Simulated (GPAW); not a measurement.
# Settings that the conductance of a W chain with an O atom bridging one bond needs

Wanted: a convergence study of zero-bias transport through a W chain with an O atom bridging one bond, with run times.

Program: GPAW 26.7.0. Level of theory: GPAW LCAO, PAW setups; Landauer transmission from Green's functions with principal layers (ASE), zero bias. Results are calculated unless marked as measured.

## 1. Starting point

The cell holds 15 atoms: 14 W and 1 O. Its edges and angles: a = 9.000 Å, b = 9.000 Å, c = 31.700 Å, α = 90.0°, β = 90.0°, γ = 90.0°. Regions: left lead, 7 atoms (7 W); channel, 1 atom (1 O); right lead, 7 atoms (7 W). Vacuum lies along a and b. The structure is stacked along c, and the current runs across the ab planes.

## 2. Base settings

All settings start at ordinary values; they are then varied in turn, with meshes following the cell where its length changes.

Contents of run.py:

```python
import json
import numpy as np
from ase import Atoms
from ase.transport.calculators import TransportCalculator
from gpaw import GPAW, FermiDirac
from gpaw.lcao.tools import get_lcao_hamiltonian
from scipy.linalg import eigh

# The junction with lead layers at both ends, along the third cell vector
device = Atoms(
    ['W', 'W', 'W', 'W', 'W', 'W', 'W', 'O', 'W', 'W', 'W', 'W', 'W', 'W', 'W'],
    positions=[
        [4.50000, 4.50000, 1.12500],
        [4.50000, 4.50000, 3.37500],
        [4.50000, 4.50000, 5.62500],
        [4.50000, 4.50000, 7.87500],
        [4.50000, 4.50000, 10.12500],
        [4.50000, 4.50000, 12.37500],
        [4.50000, 4.50000, 14.62500],
        [5.58709, 4.50000, 15.85000],
        [4.50000, 4.50000, 17.07500],
        [4.50000, 4.50000, 19.32500],
        [4.50000, 4.50000, 21.57500],
        [4.50000, 4.50000, 23.82500],
        [4.50000, 4.50000, 26.07500],
        [4.50000, 4.50000, 28.32500],
        [4.50000, 4.50000, 30.57500]],
    cell=[[9.0, 0.0, 0.0], [0.0, 9.0, 0.0], [0.0, 0.0, 31.7]],
    pbc=True)

# One principal layer of the lead: the first 5 atoms of the device
lead = Atoms(
    ['W', 'W', 'W', 'W', 'W'],
    positions=[
        [4.50000, 4.50000, 1.12500],
        [4.50000, 4.50000, 3.37500],
        [4.50000, 4.50000, 5.62500],
        [4.50000, 4.50000, 7.87500],
        [4.50000, 4.50000, 10.12500]],
    cell=[[9.0, 0.0, 0.0], [0.0, 9.0, 0.0], [0.0, 0.0, 11.25]],
    pbc=True)

settings = dict(mode='lcao', basis='dzp', xc='PBE', h=0.18,
                occupations=FermiDirac(0.1), maxiter=250,
                mixer=dict(beta=0.1, nmaxold=8, weight=100.0),
                convergence=dict(density=0.0001))
energies = np.arange(-2, 2 + 1e-9, 0.05)
eta = 0.0001
n1, n2 = 1, 1
# k and -k transmit alike, so half of the mesh across the current serves
mesh = [(i, j) for i in range(n1) for j in range(n2) if (i, j) <= (-i % n1, -j % n2)]
weights = np.array([1 if (i, j) == (-i % n1, -j % n2) else 2 for i, j in mesh]) / (n1 * n2)

# [... helper functions left out ...]
fermi_lead = ground_state(lead, (1, 1, 10), 'lead.txt')
fermi_device = ground_state(device, (1, 1, 3), 'device.txt')
# [... loop over the mesh left out, but for ...]
        # Shift the lead onto the potential of the device's first layer
        shift = ((H[:, 0, 0] - H0[:, 0, 0]) / S0[0, 0]).real.mean()
# [...]
kT = 8.617333e-5 * 77
bias = [0.1, 0.2, 0.5, 1.0, 1.5, 2.0]
# [... integrals and printing left out ...]
```

The run is started by

```bash
OMP_NUM_THREADS=1 OPENBLAS_NUM_THREADS=2 python run.py
```

The program printed:

```text
basis functions: device 419, principal layer 145
Fermi level: lead -2.6611 eV, device -2.6408 eV; lead shifted by 0.0063 eV
largest coupling past the next layer 7.88e-06 eV, largest misfit of the first layer 0.033 eV
  E-E_F (eV)   T (one spin)  [channel counts left out]
    -2.000    1.6639e+00
    -1.950    1.7429e+00
    -1.900    1.8147e+00
    -1.850    1.8770e+00
    -1.800    1.9306e+00
    -1.750    1.9785e+00
    -1.700    2.0235e+00
    -1.650    2.0685e+00
    -1.600    2.1155e+00
    -1.550    2.1656e+00
    -1.500    2.2188e+00
    -1.450    2.2746e+00
    -1.400    2.3319e+00
    -1.350    2.3895e+00
    -1.300    2.4464e+00
    -1.250    2.5018e+00
[...]
1.650    1.7582e+00
     1.700    1.4225e+00
     1.750    1.2774e+00
     1.800    9.4126e-01
     1.850    6.8536e-01
     1.900    4.0192e-01
     1.950    3.0924e-01
     2.000    2.8872e-01
conductance at 77 K: 4.7418 G0 a cell; thermopower -0.08375 uV/K
current from the zero-bias T(E) at 0.1 V: 36.732 uA
current from the zero-bias T(E) at 0.2 V: 73.427 uA
current from the zero-bias T(E) at 0.5 V: 182.87 uA
current from the zero-bias T(E) at 1.0 V: 360.39 uA
current from the zero-bias T(E) at 1.5 V: 523.18 uA
current from the zero-bias T(E) at 2.0 V: 663.94 uA
```

Run time: 4.9 min. Hardware: 2 threads of Intel Xeon Platinum 8559C (Emerald Rapids), shared host; peak memory 1.9 GiB.

This step gave:

* conductance: 4.742 G₀
* largest coupling past the next principal layer: 7.88e-6 eV
* largest misfit of the first principal layer: 0.03258 eV
* shift that aligns the lead: 0.006272 eV
* basis functions of the junction: 419
* basis functions of a principal layer: 145
* transmission at the Fermi level (one spin): 4.742

One spin. Transmission, zone mean against energy, zero at the Fermi level:

energy (eV), transmission, zone mean and a bar:
```
   -2.000       1.66 #########
   -1.800       1.93 ###########
   -1.600       2.12 ############
   -1.400       2.33 ##############
   -1.200       2.56 ###############
   -1.000       2.77 #################
   -0.800       3.06 ###################
   -0.600       4.00 #########################
   -0.400       4.44 ############################
   -0.200       4.65 #############################
    0.000       4.74 ##############################
    0.100       4.75 ##############################
    0.200       4.75 ##############################
    0.400       4.69 ##############################
    0.600       4.58 #############################
    0.800       4.41 ############################
    1.000       4.19 ##########################
    1.200       3.98 #########################
    1.400       3.35 #####################
    1.600       2.17 #############
    1.800       0.94 ####
    2.000       0.29
```

Not self-consistent under bias; the bias window is split evenly. The current through one cell, from the zero-bias transmission by bias:

```csv
bias (V),"current through one cell, from the zero-bias transmission (mA)"
0.100,0.0367
0.200,0.0734
0.500,0.183
1.000,0.360
1.500,0.523
2.000,0.664
```

Couplings past the next layer reach 7.9e-6 eV, small enough to drop; the matrix elements of the cell's first layer differ from the bulk lead's by up to 0.033 eV. That layer keeps its own values in the calculation, and only beyond it is the lead taken as perfect. The Fermi levels of lead and junction count from different zeros of potential, one for each periodic cell; with both set to zero, the small remaining shift is what aligns them. Without spin-orbit coupling, which is large for these atoms, channel counts and T are those of the scalar-relativistic bands. By hand: G = 4.742 × 77.48 μS = 367 μS, a resistance of 2.72 kΩ; at 0.1 V a linear junction would pass 36.7 μA, and the integral over the bias window gives 36.7 μA.

## 3. Periods in a principal layer

A principal layer must be long enough that orbitals couple only to the neighbouring layers.

run.py: that of step 2 with these lines changed.

```diff
@@ -30,5 +30,5 @@
 
-# One principal layer of the lead: the first 5 atoms of the device
+# One principal layer of the lead: the first 3 atoms of the device
 lead = Atoms(
-    ['W', 'W', 'W', 'W', 'W'],
+    ['W', 'W', 'W'],
     positions=[
@@ -36,6 +36,4 @@
         [4.50000, 4.50000, 3.37500],
-        [4.50000, 4.50000, 5.62500],
-        [4.50000, 4.50000, 7.87500],
-        [4.50000, 4.50000, 10.12500]],
-    cell=[[9.0, 0.0, 0.0], [0.0, 9.0, 0.0], [0.0, 0.0, 11.25]],
+        [4.50000, 4.50000, 5.62500]],
+    cell=[[9.0, 0.0, 0.0], [0.0, 9.0, 0.0], [0.0, 0.0, 6.75]],
     pbc=True)
@@ -54,3 +52,3 @@
 # [... helper functions left out ...]
-fermi_lead = ground_state(lead, (1, 1, 10), 'lead.txt')
+fermi_lead = ground_state(lead, (1, 1, 17), 'lead.txt')
 fermi_device = ground_state(device, (1, 1, 3), 'device.txt')
```

The program printed:

```text
basis functions: device 419, principal layer 87
Fermi level: lead -2.6619 eV, device -2.6408 eV; lead shifted by -0.0029 eV
largest coupling past the next layer 8.60e-02 eV, largest misfit of the first layer 0.022 eV
  E-E_F (eV)   T (one spin)  [channel counts left out]
    -2.000    1.8549e+00
    -1.950    1.8968e+00
    -1.900    1.9409e+00
    -1.850    1.9904e+00
    -1.800    2.0374e+00
    -1.750    2.0490e+00
    -1.700    2.1063e+00
    -1.650    2.1505e+00
    -1.600    2.1588e+00
    -1.550    1.7383e+00
    -1.500    1.8896e+00
    -1.450    1.5669e+00
    -1.400    1.6762e+00
    -1.350    2.0928e+00
    -1.300    2.3968e+00
    -1.250    2.6288e+00
[...]
1.650    2.3105e+00
     1.700    1.8614e+00
     1.750    1.1254e+00
     1.800    9.0547e-01
     1.850    5.6720e-01
     1.900    1.5933e-01
     1.950    1.9941e-01
     2.000    3.3891e-01
conductance at 77 K: 4.848 G0 a cell; thermopower -0.07659 uV/K
current from the zero-bias T(E) at 0.1 V: 37.554 uA
current from the zero-bias T(E) at 0.2 V: 75.062 uA
current from the zero-bias T(E) at 0.5 V: 186.89 uA
current from the zero-bias T(E) at 1.0 V: 360.48 uA
current from the zero-bias T(E) at 1.5 V: 514.03 uA
current from the zero-bias T(E) at 2.0 V: 657.08 uA
```

Run time: 4.1 min. Hardware: 2 threads; peak memory 1.8 GiB.

This step gave:

```yaml
conductance: 4.848 G₀
largest_coupling_past_the_next_principal_layer: 0.08601 eV
largest_misfit_of_the_first_principal_layer: 0.02206 eV
shift_that_aligns_the_lead: -0.002917 eV
basis_functions_of_a_principal_layer: 87
transmission_at_the_fermi_level_one_spin: 4.849
```

One spin. Table of transmission, zone mean by energy, zero at the Fermi level:

```csv
energy (eV),"transmission, zone mean"
-2.000,1.85
-1.800,2.04
-1.600,2.16
-1.400,1.68
-1.200,2.80
-1.000,2.87
-0.800,3.08
-0.600,3.04
-0.400,4.45
-0.200,4.76
0.000,4.85
0.100,4.86
0.200,4.85
0.400,4.74
0.600,4.66
0.800,4.48
1.000,4.23
1.200,3.91
1.400,3.09
1.600,2.54
1.800,0.905
2.000,0.339
```

Not self-consistent under bias; the bias window is split evenly. The current through one cell, from the zero-bias transmission by bias:

```csv
bias (V),"current through one cell, from the zero-bias transmission (mA)"
0.100,0.0376
0.200,0.0751
0.500,0.187
1.000,0.360
1.500,0.514
2.000,0.657
```

The conductance, 4.85 G₀, lies 2.2 % above that of the base run. Couplings past the next layer reach 0.086 eV, too large to drop without error; the matrix elements of the cell's first layer differ from the bulk lead's by up to 0.022 eV. That layer keeps its own values in the calculation, and only beyond it is the lead taken as perfect.

## 4. Varying the periods in a principal layer

run.py: that of step 3 with these lines changed.

```diff
@@ -30,5 +30,5 @@
 
-# One principal layer of the lead: the first 3 atoms of the device
+# One principal layer of the lead: the first 4 atoms of the device
 lead = Atoms(
-    ['W', 'W', 'W'],
+    ['W', 'W', 'W', 'W'],
     positions=[
@@ -36,4 +36,5 @@
         [4.50000, 4.50000, 3.37500],
-        [4.50000, 4.50000, 5.62500]],
-    cell=[[9.0, 0.0, 0.0], [0.0, 9.0, 0.0], [0.0, 0.0, 6.75]],
+        [4.50000, 4.50000, 5.62500],
+        [4.50000, 4.50000, 7.87500]],
+    cell=[[9.0, 0.0, 0.0], [0.0, 9.0, 0.0], [0.0, 0.0, 9.0]],
     pbc=True)
@@ -52,3 +53,3 @@
 # [... helper functions left out ...]
-fermi_lead = ground_state(lead, (1, 1, 17), 'lead.txt')
+fermi_lead = ground_state(lead, (1, 1, 13), 'lead.txt')
 fermi_device = ground_state(device, (1, 1, 3), 'device.txt')
```

The program printed:

```text
basis functions: device 419, principal layer 116
Fermi level: lead -2.6634 eV, device -2.6408 eV; lead shifted by 0.0083 eV
largest coupling past the next layer 3.68e-04 eV, largest misfit of the first layer 0.035 eV
  E-E_F (eV)   T (one spin)  [channel counts left out]
    -2.000    1.5669e+00
    -1.950    1.6802e+00
    -1.900    1.7928e+00
    -1.850    1.8910e+00
    -1.800    1.9606e+00
    -1.750    2.0110e+00
    -1.700    2.0534e+00
    -1.650    2.0999e+00
    -1.600    2.1642e+00
    -1.550    2.2625e+00
    -1.500    2.4139e+00
    -1.450    2.6064e+00
    -1.400    2.5335e+00
    -1.350    1.6081e+00
    -1.300    1.0842e+00
    -1.250    1.0935e+00
[...]
1.650    2.2572e+00
     1.700    1.7295e+00
     1.750    1.0988e+00
     1.800    8.6774e-01
     1.850    6.6243e-01
     1.900    4.1680e-01
     1.950    3.3578e-01
     2.000    3.1314e-01
conductance at 77 K: 4.7099 G0 a cell; thermopower -0.04626 uV/K
current from the zero-bias T(E) at 0.1 V: 36.488 uA
current from the zero-bias T(E) at 0.2 V: 72.95 uA
current from the zero-bias T(E) at 0.5 V: 181.86 uA
current from the zero-bias T(E) at 1.0 V: 358.99 uA
current from the zero-bias T(E) at 1.5 V: 520.87 uA
current from the zero-bias T(E) at 2.0 V: 655.68 uA
```

The job ended after 3.9 min (2 threads; peak memory 1.9 GiB).

Numbers from this step:

```yaml
conductance: 4.710 G₀
largest_coupling_past_the_next_principal_layer: 3.68e-4 eV
largest_misfit_of_the_first_principal_layer: 0.03492 eV
shift_that_aligns_the_lead: 0.008268 eV
basis_functions_of_a_principal_layer: 116
transmission_at_the_fermi_level_one_spin: 4.710
```

One spin. Transmission, zone mean against energy, zero at the Fermi level:

```csv
energy (eV),"transmission, zone mean"
-2.000,1.57
-1.800,1.96
-1.600,2.16
-1.450,2.61
-1.400,2.53
-1.200,1.21
-1.000,1.98
-0.800,3.01
-0.600,3.95
-0.400,4.45
-0.200,4.65
0.000,4.71
0.100,4.72
0.200,4.71
0.400,4.67
0.600,4.58
0.800,4.41
1.000,4.15
1.200,3.83
1.400,3.38
1.600,2.60
1.800,0.868
2.000,0.313
```

Not self-consistent under bias; the bias window is split evenly. Current through one cell, from the zero-bias transmission against bias:

```csv
bias (V),"current through one cell, from the zero-bias transmission (mA)"
0.100,0.0365
0.200,0.0730
0.500,0.182
1.000,0.359
1.500,0.521
2.000,0.656
```

The conductance, 4.71 G₀, lies 0.7 % below that of the base run. Couplings past the next layer reach 3.7e-4 eV, small enough to drop; the matrix elements of the cell's first layer differ from the bulk lead's by up to 0.035 eV. That layer keeps its own values in the calculation, and only beyond it is the lead taken as perfect.

## 5. Varying the periods in a principal layer

run.py: that of step 4 with these lines changed.

```diff
@@ -30,5 +30,5 @@
 
-# One principal layer of the lead: the first 4 atoms of the device
+# One principal layer of the lead: the first 6 atoms of the device
 lead = Atoms(
-    ['W', 'W', 'W', 'W'],
+    ['W', 'W', 'W', 'W', 'W', 'W'],
     positions=[
@@ -37,4 +37,6 @@
         [4.50000, 4.50000, 5.62500],
-        [4.50000, 4.50000, 7.87500]],
-    cell=[[9.0, 0.0, 0.0], [0.0, 9.0, 0.0], [0.0, 0.0, 9.0]],
+        [4.50000, 4.50000, 7.87500],
+        [4.50000, 4.50000, 10.12500],
+        [4.50000, 4.50000, 12.37500]],
+    cell=[[9.0, 0.0, 0.0], [0.0, 9.0, 0.0], [0.0, 0.0, 13.5]],
     pbc=True)
@@ -53,3 +55,3 @@
 # [... helper functions left out ...]
-fermi_lead = ground_state(lead, (1, 1, 13), 'lead.txt')
+fermi_lead = ground_state(lead, (1, 1, 9), 'lead.txt')
 fermi_device = ground_state(device, (1, 1, 3), 'device.txt')
```

The program printed:

```text
basis functions: device 419, principal layer 174
Fermi level: lead -2.6614 eV, device -2.6408 eV; lead shifted by 0.0146 eV
largest coupling past the next layer 9.82e-14 eV, largest misfit of the first layer 0.240 eV
  E-E_F (eV)   T (one spin)  [channel counts left out]
    -2.000    1.9426e+00
    -1.950    1.8493e+00
    -1.900    1.8095e+00
[...]
1.950    3.3385e-01
     2.000    3.1152e-01
conductance at 77 K: 4.7162 G0 a cell; thermopower -0.05332 uV/K
current from the zero-bias T(E) at 0.1 V: 36.536 uA
current from the zero-bias T(E) at 0.2 V: 73.047 uA
current from the zero-bias T(E) at 0.5 V: 182.06 uA
current from the zero-bias T(E) at 1.0 V: 359.16 uA
current from the zero-bias T(E) at 1.5 V: 521.79 uA
current from the zero-bias T(E) at 2.0 V: 661.39 uA
```

The job ended after 4.3 min (2 threads; peak memory 2 GiB).

One spin. Transmission, zone mean against energy, zero at the Fermi level:

energy (eV), transmission, zone mean and a bar:
```
   -2.000       1.94 ###########
   -1.800       1.85 ##########
   -1.600       2.11 ############
   -1.400       2.29 #############
   -1.200       2.44 ##############
   -1.000       2.67 ################
   -0.800       3.04 ###################
   -0.600       3.97 #########################
   -0.400       4.44 ############################
   -0.200       4.65 #############################
    0.000       4.72 ##############################
    0.100       4.72 ##############################
    0.200       4.72 ##############################
    0.400       4.67 ##############################
    0.600       4.58 #############################
    0.800       4.41 ############################
    1.000       4.15 ##########################
    1.200       3.83 ########################
    1.400       3.38 #####################
    1.600       2.61 ################
    1.800       0.86 ####
    2.000       0.31
```

The conductance, 4.72 G₀, lies 0.5 % below that of the base run. Couplings past the next layer reach 9.8e-14 eV, small enough to drop; the matrix elements of the cell's first layer differ from the bulk lead's by up to 0.24 eV. That layer keeps its own values in the calculation, and only beyond it is the lead taken as perfect.

## 6. Convergence in the periods in a principal layer

The runs and the base run on one axis.

This step: convergence of the conductance (GPAW 26.7.0).

Conductance against periods in a principal layer:

```csv
periods in a principal layer,conductance (G₀)
3.00,4.85
4.00,4.71
5.00,4.74
6.00,4.72
```

## 7. Grid spacing: h = 0.3

The real-space grid carries density and potential; a coarse one breaks translation symmetry along the lead and scatters electrons that should pass.

This step: GPAW LCAO, PAW setups; Landauer transmission from Green's functions with principal layers (ASE), zero bias (GPAW 26.7.0).

run.py: that of step 5 with these lines changed.

```diff
@@ -30,5 +30,5 @@
 
-# One principal layer of the lead: the first 6 atoms of the device
+# One principal layer of the lead: the first 5 atoms of the device
 lead = Atoms(
-    ['W', 'W', 'W', 'W', 'W', 'W'],
+    ['W', 'W', 'W', 'W', 'W'],
     positions=[
@@ -38,8 +38,7 @@
         [4.50000, 4.50000, 7.87500],
-        [4.50000, 4.50000, 10.12500],
-        [4.50000, 4.50000, 12.37500]],
-    cell=[[9.0, 0.0, 0.0], [0.0, 9.0, 0.0], [0.0, 0.0, 13.5]],
+        [4.50000, 4.50000, 10.12500]],
+    cell=[[9.0, 0.0, 0.0], [0.0, 9.0, 0.0], [0.0, 0.0, 11.25]],
     pbc=True)
 
-settings = dict(mode='lcao', basis='dzp', xc='PBE', h=0.18,
+settings = dict(mode='lcao', basis='dzp', xc='PBE', h=0.3,
                 occupations=FermiDirac(0.1), maxiter=250,
@@ -55,3 +54,3 @@
 # [... helper functions left out ...]
-fermi_lead = ground_state(lead, (1, 1, 9), 'lead.txt')
+fermi_lead = ground_state(lead, (1, 1, 10), 'lead.txt')
 fermi_device = ground_state(device, (1, 1, 3), 'device.txt')
```

The program printed:

```text
basis functions: device 419, principal layer 145
Fermi level: lead -2.6589 eV, device -2.6396 eV; lead shifted by 0.0045 eV
largest coupling past the next layer 7.88e-06 eV, largest misfit of the first layer 0.029 eV
  E-E_F (eV)   T (one spin)  [channel counts left out]
    -2.000    1.6709e+00
    -1.950    1.7482e+00
    -1.900    1.8175e+00
    -1.850    1.8772e+00
    -1.800    1.9284e+00
    -1.750    1.9740e+00
    -1.700    2.0183e+00
    -1.650    2.0615e+00
    -1.600    2.1084e+00
    -1.550    2.1576e+00
    -1.500    2.2095e+00
    -1.450    2.2637e+00
    -1.400    2.3192e+00
    -1.350    2.3747e+00
    -1.300    2.4041e+00
    -1.250    2.4874e+00
[...]
1.650    2.3692e+00
     1.700    1.9251e+00
     1.750    1.0926e+00
     1.800    8.7975e-01
     1.850    7.0459e-01
     1.900    4.7302e-01
     1.950    4.0414e-01
     2.000    3.7528e-01
conductance at 77 K: 4.7361 G0 a cell; thermopower -0.07592 uV/K
current from the zero-bias T(E) at 0.1 V: 36.688 uA
current from the zero-bias T(E) at 0.2 V: 73.34 uA
current from the zero-bias T(E) at 0.5 V: 182.68 uA
current from the zero-bias T(E) at 1.0 V: 360.15 uA
current from the zero-bias T(E) at 1.5 V: 522.84 uA
current from the zero-bias T(E) at 2.0 V: 663.37 uA
```

Elapsed: 81 s, on 2 threads; peak memory 0.64 GiB.

Numbers from this step:

| Item | Value |
| --- | --- |
| conductance | 4.736 G₀ |
| largest coupling past the next principal layer | 7.88e-6 eV |
| largest misfit of the first principal layer | 0.02881 eV |
| shift that aligns the lead | 0.004518 eV |
| basis functions of a principal layer | 145 |
| transmission at the Fermi level (one spin) | 4.737 |

One spin. Table of transmission, zone mean by energy, zero at the Fermi level:

```csv
energy (eV),"transmission, zone mean"
-2.000,1.67
-1.800,1.93
-1.600,2.11
-1.400,2.32
-1.200,2.54
-1.000,2.76
-0.800,3.06
-0.600,4.01
-0.400,4.44
-0.200,4.65
0.000,4.74
0.100,4.75
0.200,4.74
0.400,4.69
0.600,4.59
0.800,4.41
1.000,4.16
1.200,3.87
1.400,3.42
1.600,2.57
1.800,0.880
2.000,0.375
```

Not self-consistent under bias; the bias window is split evenly. Table of current through one cell, from the zero-bias transmission by bias:

```csv
bias (V),"current through one cell, from the zero-bias transmission (mA)"
0.100,0.0367
0.200,0.0733
0.500,0.183
1.000,0.360
1.500,0.523
2.000,0.663
```

The conductance equals that of the base run to 0.2 %.

[end of part 1 of 4]

[Logs are printed without paths, hosts, clocks, repeated set-up lines and the standing remarks that a program may print on its own settings, such as how far it seeks lower states.]

[Hosts, paths, dates, database ids (printed as entryN), source tags and the programs' standing remarks are cut or masked in the printed files.]
